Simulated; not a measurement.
**1T-PbCl2 monolayer in a perpendicular field**

What dipole does a perpendicular field induce in the 1T-PbCl2 monolayer, and does the gap follow? A positive field points along +c.

Main program and level: unnamed code; plane-wave DFT, PBE-D4, built-in PAW, in the first sound run; inputs show where later runs differ.

This is a report of a sequence of runs, with most program output left out.

## 1. The starting structure

The cell holds 3 atoms: 2 Cl and 1 Pb. Its edges and angles: a = 3.375 Å, b = 3.375 Å, c = 36.794 Å, α = 90.0°, β = 90.0°, γ = 120.0°. Vacuum lies along c.

## 2. Relaxing the slab

The starting cell is a guess, so the in-plane lattice and the atoms are relaxed first, with the slab cut off from its images along the normal.

File input.yaml:

```yaml
crystal:
  lattice:
    - [3.374642, 0.0, 0.0]
    - [-1.687321, 2.9225257007, 0.0]
    - [0.0, 0.0, 36.7943112867]
  atoms:
    - { symbol: Cl, position: [0.6666666667, 0.3333333333, 0.4606690384] }
    - { symbol: Pb, position: [0.0, 0.0, 0.5] }
    - { symbol: Cl, position: [0.3333333333, 0.6666666667, 0.5393309616] }
  periodic: [true, true, false]
kpoints:
  mp_grid: { grid: [12, 12, 1] }
hamiltonian:
  xc: pbe
  dispersion: d4
scf:
  occupations: { method: fermi_dirac, width: 0.05 }
  convergence: { dr2_threshold: 1.0e-09 }
relax:
  f_tol: 0.004
  max_steps: 90
  cell: {}
output:
  write_potential: true
  write_density: true
  volumetric_format: npy
```

The run is started by

```
dft run input.yaml --threads 2 --pin off --max-ram 3072MiB --backend cpu --events-out ev --progress --plain --runs-dir out
```

It took 85 s on 2 threads of Arm Neoverse V2, shared host; peak memory 0.75 GiB; 2.8 min of CPU time.

The steps of the relaxation:

```
step  energy less that of the first step (eV)  largest force component (eV/Å)  volume (Å³)
   1                                   0.0000                          7.4094       362.88
   2                                  -2.7473                          4.0486       373.10
   3                                  -4.4658                          1.2230       409.87
   4                                  -4.9619                          0.3966       448.34
   5                                  -5.2063                          0.0247       488.53
   6                                  -5.3138                          0.1115       530.52
   7                                  -5.3246                          0.0923       547.82
   8                                  -5.3266                          0.0089       546.98
   9                                  -5.3266                          0.0001       547.46
 10*                                  -5.3943                          0.0004       547.46
  11                                  -5.4227                          0.0017       569.84
  12                                  -5.4351                          0.0198       596.12
  13                                  -5.4356                          0.0139       599.86
  14                                  -5.4360                          0.0137       604.55
  15                                  -5.4340                          0.0902       616.74
  16                                  -5.4362                          0.0089       604.79
  17                                  -5.4343                          0.1002       612.02
  18                                  -5.4364                          0.0013       607.64
 19*                                  -5.4371                          0.0013       607.64
```

Relaxation steps marked * repeat the geometry before them on a plane-wave basis chosen anew for their cell, so energy and pressure can jump there. Relaxation steps 15, 17 were tried and not accepted.

The run keeps the 12 symmetry operations that it works with, so distortions that break them were not tested.

```
cell as run  before  after   change
      a (Å)   3.375  4.367  +29.4 %
      b (Å)   3.375  4.367  +29.4 %
```

The atoms that moved most (Å, along periodic axes as changes of fractional coordinates times the final cell, across vacuum about the mean position):

```
atom     dx     dy      dz  length
 Cl3  0.000  0.000   0.089   0.089
 Cl1  0.000  0.000  -0.089   0.089
```

The relaxed structure:

```xyz
3
Lattice="4.3668 0.0000 0.0000 -2.1834 3.7818 0.0000 0.0000 0.0000 36.7943" Properties=species:S:1:pos:R:3
Cl    2.1834    1.2606   16.8611
Pb    0.0000    0.0000   18.3972
Cl    0.0000    2.5212   19.9333
```

This step gave:

```
gap on the k-mesh : 3.138 eV
```

The lattice constant a goes from 3.375 to 4.367 Å.

## 3. Atoms held, field 0

A sawtooth potential applies the field, turning back in the middle of the vacuum. With the dipole correction the typed value is the field outside the slab. The induced dipole is small, so the SCF threshold is tight.

The cell differs from the one that the last finished run ended in (c 36.794 → 21.072 Å).

File input.yaml:

```yaml
crystal:
  lattice:
    - [4.3668468487, 0.0, 0.0]
    - [-2.1834234243, 3.7818003054, 0.0]
    - [0.0, 0.0, 21.0721958269]
  atoms:
    - { symbol: Cl, position: [0.6666666667, 0.3333333333, 0.4271030923] }
    - { symbol: Pb, position: [0.0, 0.0, 0.5] }
    - { symbol: Cl, position: [0.3333333333, 0.6666666667, 0.5728969077] }
kpoints:
  mp_grid: { grid: [18, 18, 1] }
  band_path:
    path: [[0, 0, 0], [0.5, 0, 0], [0.33333333, 0.33333333, 0], [0, 0, 0]]
    npoints: 16
hamiltonian:
  xc: pbe
  dispersion: d4
scf:
  occupations: { method: fermi_dirac, width: 0.05 }
  convergence: { dr2_threshold: 1.0e-10 }
efield:
  axis: 3
  dipole_correction: true
  ramp_position: 0.97
  ramp_width: 0.06
  amplitude: 0
output:
  dos: { projected: true, e_range: [-6, 5] }
  bader: true
  write_potential: true
  write_density: true
  volumetric_format: npy
  elf: true
```

Run time: 24 s. Hardware: 2 threads; peak memory 0.63 GiB.

This step gave:

```
dipole along the normal            : 2.46e-6 e·Å
gap along the path                 : 3.138 eV
smallest direct gap along the path : 3.660 eV
ionisation energy, upper face      : 7.437 eV
electron affinity, upper face      : 4.300 eV
gap, the smaller of path and mesh  : 3.138 eV
```

Running mean over a fixed 2.8 Å (it still follows the layers) of the planar mean; the ramp of the sawtooth is left out. Table of electron's electrostatic potential energy less the Fermi level by z:

```
z (Å)  electron's electrostatic potential energy less the Fermi level (eV)
  3.0                                                                 5.81
  3.5                                                                 5.81
  4.0                                                                 5.81
  4.5                                                                 5.80
  5.0                                                                 5.80
  5.5                                                                 5.80
  6.0                                                                 5.79
  6.5                                                                 5.73
  7.0                                                                 5.39
  7.5                                                                 4.26
  8.0                                                                 2.71
  8.5                                                                 1.17
  9.0                                                               -0.811
  9.5                                                                -2.84
 10.0                                                                -3.98
 10.5                                                                -4.08
 11.0                                                                -4.03
 11.5                                                                -3.08
 12.0                                                                -1.12
 12.5                                                                0.912
 13.0                                                                 2.49
 13.5                                                                 4.04
 14.0                                                                 5.28
 14.5                                                                 5.71
 15.0                                                                 5.79
 15.5                                                                 5.80
 16.0                                                                 5.80
 16.5                                                                 5.80
 17.0                                                                 5.81
 17.5                                                                 5.81
 18.0                                                                 5.81
```

The density of states has structure finer than the step of the table below, so its rows give means over 0.25 eV, whole bins alone (the curve runs from -6 to 3.48 eV). Peaks (eV: height): -3.220: 9.87, -2.690: 27.9, -2.580: 41.9, -1.840: 10.2, 2.960: 5.25.

Density of states against energy, zero at the Fermi level of the run, which the smearing sets inside the gap; means over each step:

energy (eV), density of states (states/eV a cell) and a bar:
```
    -4.50        0.0 
    -4.25        2.7 ########
    -4.00        4.0 #############
    -3.75        3.9 ############
    -3.50        4.5 ##############
    -3.25        5.6 ##################
    -3.00        2.7 #########
    -2.75        9.5 ##############################
    -2.50        6.6 #####################
    -2.25        0.0 
    -2.00        1.8 ######
    -1.75        6.0 ###################
    -1.50        0.0 
    -1.25        0.0 
    -1.00        0.0 
    -0.75        0.0 
    -0.50        0.0 
    -0.25        0.0 
     0.00        0.0 
     0.25        0.0 
     0.50        0.0 
     0.75        0.0 
     1.00        0.0 
     1.25        0.0 
     1.50        0.1 
     1.75        0.4 #
     2.00        0.5 ##
     2.25        1.9 ######
     2.50        2.3 #######
     2.75        1.3 ####
     3.00        3.4 ###########
     3.25        2.6 ########
```

Projected DOS per atom over height of the atomic layer and energy from the Fermi level. Layers: Cl Pb Cl from below.

Values in states/eV, 22 rows by 3 columns, each cell a mean:
```
0.29 2.25 0.29
0.24 1.91 0.24
0.21 1.87 0.21
0.04 0.51 0.04
0.01 0.20 0.01
0.00 0.00 0.00
0.00 0.00 0.00
0.00 0.00 0.00
0.00 0.00 0.00
0.00 0.00 0.00
0.00 0.00 0.00
0.13 0.05 0.13
1.76 0.71 1.76
0.52 0.01 0.52
4.43 0.07 4.43
2.05 0.49 2.05
1.76 0.73 1.76
1.48 0.90 1.48
0.09 0.07 0.09
0.00 0.00 0.00
0.00 0.00 0.00
0.00 0.00 0.00
```
Columns: height of the atomic layer (Å) from 9 to 12.1; rows upwards: energy from the Fermi level (eV) from -5.96 to 3.49.

Electronic bands along the path, in eV, zero at the Fermi level of the run, which the smearing sets inside the gap:

```
  point  band 11  band 12  band 13  band 14  band 15  band 16  band 17  band 18
      Γ    -2.76    -2.76    -2.63    -2.15     1.51     3.24     3.24     5.20
halfway    -3.10    -2.67    -2.61    -1.83     2.24     3.12     3.61     5.91
      M    -3.22    -2.68    -2.59    -1.93     2.36     3.87     3.90     6.21
halfway    -3.39    -2.71    -2.58    -1.76     2.77     3.67     3.83     6.53
      K    -3.65    -2.64    -2.64    -1.63     3.39     3.39     3.67     7.12
halfway    -3.05    -2.79    -2.57    -1.77     2.63     2.89     3.72     6.15
      Γ    -2.76    -2.76    -2.63    -2.15     1.51     3.24     3.24     5.20
```

ELF in the ca plane at fractional y = 0.000, with atoms of Pb within 0.2 Å of it. It is the smooth field of the valence electrons, not physical close to the nuclei.

Ten even steps from '0' (0.00) to '9' (0.70), each cell a mean:
```
00000000000000000000256201553100000000000000
00000000000000000000135545642000000000000000
00000000000000000011113555421111000000000000
00000000000000001245432232224553100000000000
00000000000000012478863101258886310000000000
00000000000000013589985101379997420000000000
00000000000000013579984100369986410000000000
00000000000000001367642111136764210000000000
00000000000000000123222344322332100000000000
00000000000000000000124555531000000000000000
00000000000000000000146412552000000000000000
00000000000000000000255100463100000000000000
```
Columns run along c (16.0 Å, from fractional 0.08 to 0.84 of the cell), rows up along a (4.4 Å). Atoms in or near the plane, at fractional coordinates: Pb at (0.50, 0.00).

Valence density in the ca plane at fractional y = 0.000, with atoms of Pb within 0.2 Å of it. It is the smooth field of the valence electrons, not physical close to the nuclei.

Ten steps, logarithmic in the rise over the least value, from '0' (0.00 × 1e0 e/Å³) to '9' (9.00 × 1e0 e/Å³), each cell a mean:
```
00000000000000000000135898741000000000000000
00000000000000000000124677531000000000000000
00000000000000000000112344321000000000000000
00000000000000000001111222111100000000000000
00000000000000000011211111112110000000000000
00000000000000000012221101122210000000000000
00000000000000000011221101112210000000000000
00000000000000000001111111111110000000000000
00000000000000000000112233211100000000000000
00000000000000000000123565421000000000000000
00000000000000000000125788631000000000000000
00000000000000000000136899742000000000000000
```
Columns run along c (16.0 Å, from fractional 0.08 to 0.84 of the cell), rows up along a (4.4 Å). Atoms in or near the plane, at fractional coordinates: Pb at (0.50, 0.00).

Electrostatic potential energy in the ca plane at fractional y = 0.000, with atoms of Pb within 0.2 Å of it. With pseudopotentials it is smooth inside the atoms' cores, unlike the true potential.

Ten even steps from '0' (-34 eV) to '9' (3 eV), each cell a mean:
```
99999999999999999999861000048999999999999999
99999999999999999999874000268999999999999999
99999999999999999999987534688999999999999999
99999999999999999999998878889999999999999999
99999999999999999999999989999999999999999999
99999999999999999999999999999999999999999999
99999999999999999999999999999999999999999999
99999999999999999999998888899999999999999999
99999999999999999999988766789999999999999999
99999999999999999999985201478999999999999999
99999999999999999999872000058999999999999999
99999999999999999999860010037999999999999999
```
Columns run along c (16.0 Å, from fractional 0.08 to 0.84 of the cell; values clipped at the 3rd and 97th percentile), rows up along a (4.4 Å). Atoms in or near the plane, at fractional coordinates: Pb at (0.50, 0.00).

The gap is 3.14 eV, with the valence edge 7.44 eV and the conduction edge 4.30 eV under the upper vacuum level. Spin-orbit coupling, left out in this run, matters for the bands of elements this heavy.

## 4. Atoms held, field 0.03 V/Å

input.yaml: that of step 3 with these lines changed.

```diff
@@ -25,6 +25,4 @@
   ramp_width: 0.06
-  amplitude: 0
+  amplitude: 0.03
 output:
-  dos: { projected: true, e_range: [-6, 5] }
-  bader: true
   write_potential: true
@@ -32,2 +30 @@
   volumetric_format: npy
-  elf: true
```

Run time: 19 s. Hardware: 2 threads; peak memory 0.62 GiB; 37 s of CPU time.

The dipole is 0.0111 e·Å, and the gap 3.138 eV.

## 5. Single point, field -0.03 V/Å

input.yaml: that of step 4 with these lines changed.

```diff
@@ -25,3 +25,3 @@
   ramp_width: 0.06
-  amplitude: 0.03
+  amplitude: -0.03
 output:
```

The job ended after 19 s (2 threads; peak memory 0.62 GiB).

The dipole is -0.0111 e·Å, and the gap 3.138 eV.

## 6. Single point, field 0.15 V/Å

input.yaml: that of step 5 with these lines changed.

```diff
@@ -25,3 +25,3 @@
   ramp_width: 0.06
-  amplitude: -0.03
+  amplitude: 0.15
 output:
```

It took 18 s on 2 threads; peak memory 0.62 GiB; 36 s of CPU time.

The dipole is 0.0553 e·Å, and the gap 3.137 eV.

## 7. Atoms held, field 0.25 V/Å

input.yaml: that of step 6 with these lines changed.

```diff
@@ -25,3 +25,3 @@
   ramp_width: 0.06
-  amplitude: 0.15
+  amplitude: 0.25
 output:
```

Run time: 18 s. Hardware: 2 threads; peak memory 0.62 GiB; 35 s of CPU time.

The dipole is 0.0921 e·Å, and the gap 3.136 eV.

## 8. Single point, field -0.25 V/Å

input.yaml: that of step 7 with these lines changed.

```diff
@@ -25,4 +25,6 @@
   ramp_width: 0.06
-  amplitude: 0.25
+  amplitude: -0.25
 output:
+  dos: { projected: true, e_range: [-6, 5] }
+  bader: true
   write_potential: true
@@ -30 +32,2 @@
   volumetric_format: npy
+  elf: true
```

Run time: 24 s. Hardware: 2 threads; peak memory 0.61 GiB; 47 s of CPU time.

The dipole is -0.0921 e·Å, and the gap 3.136 eV.

## 9. Response, atoms held

This step: plane-wave DFT, PBE-D4, built-in PAW; response to a field along the normal, atoms held.

The dipoles give the slope, and the difference of two potentials shows where the field is screened.

This step gave:

```
equivalent conductor thickness p/(ε₀AE) : 4.036 Å
distance between the outer atoms        : 3.072 Å
```

Table of dipole of the cell by applied field:

```
applied field (V/Å)  dipole of the cell (e·Å)
             -0.250                   -0.0921
             -0.030                   -0.0111
              0.000                    2.5e-6
              0.030                    0.0111
              0.150                    0.0553
              0.250                    0.0921
```

Local field over the applied field, running mean. From the potentials at -0.03 and 0.03 V/Å; running mean over 2.5 Å. The local field over applied field by z:

```
z (Å)  local field over applied field
 4.10                           1.000
 4.39                           1.000
 4.83                           0.999
 5.12                           0.998
 5.56                           0.995
 5.85                           0.991
 6.15                           0.981
 6.59                           0.951
 6.88                           0.913
 7.17                           0.857
 7.61                           0.746
 7.90                           0.659
 8.34                           0.522
 8.63                           0.431
 8.93                           0.348
 9.37                           0.251
 9.66                           0.209
 9.95                           0.181
10.39                           0.160
10.68                           0.160
11.12                           0.181
11.41                           0.209
11.71                           0.251
12.15                           0.348
12.44                           0.431
12.73                           0.522
13.17                           0.659
13.46                           0.746
13.90                           0.857
14.19                           0.913
14.49                           0.951
14.93                           0.981
15.22                           0.991
15.51                           0.995
15.95                           0.998
16.24                           0.999
16.68                           1.000
16.97                           1.000
```

Electrons, planar mean, per unit field. The induced electron density by z:

```
z (Å)  induced electron density (e/Å³ per V/Å)
 4.10                                   3.5e-7
 4.54                                   1.1e-6
 4.98                                   3.7e-6
 5.41                                   1.2e-5
 5.85                                   3.7e-5
 6.29                                   1.1e-4
 6.73                                   3.1e-4
 7.17                                   8.0e-4
 7.61                                  0.00180
 8.05                                  0.00297
 8.49                                  0.00241
 8.93                                  0.00141
 9.37                                   8.5e-4
 9.80                                   4.3e-5
10.24                                  -3.1e-4
10.83                                   3.1e-4
11.27                                  -4.5e-5
11.71                                  -8.5e-4
12.15                                 -0.00141
12.58                                 -0.00241
13.02                                 -0.00297
13.46                                 -0.00180
13.90                                  -8.0e-4
14.34                                  -3.1e-4
14.78                                  -1.1e-4
15.22                                  -3.7e-5
15.66                                  -1.2e-5
16.10                                  -3.7e-6
16.54                                  -1.1e-6
16.97                                  -3.5e-7
```

The smaller of the gaps on the path and on the k-mesh, counted as 0 under 0.03 eV; in a wide-gap layer a fall can come from a state in the tilted vacuum. The gap stays at 3.14 eV for applied field from -0.25 to 0.25 V/Å.

By hand: between -0.03 and 0.03 V/Å the dipole changes by 0.02210 e·Å, a slope of 0.3684 e·Å²/V. A perfect conductor of thickness t has p = ε₀AEt, so t = 180.95 × 0.3684 / 16.515 = 4.04 Å (e/ε₀ = 180.95 V·Å, A in Å²).

The induced dipole is that of a conductor 4.04 Å thick.

(Continued in part 2 of 2.)

[Logs are printed without paths, hosts, clocks, repeated set-up lines and the standing remarks that a program may print on its own settings, such as how far it seeks lower states.]

[Hosts, paths, dates, database ids (printed as entryN), source tags and the programs' standing remarks are cut or masked in the printed files.]

[Maps of the electrostatic potential energy from the program leave out the sawtooth potential of an applied field or a dipole correction, so their vacuum need not be flat; planar profiles and work functions include it.]
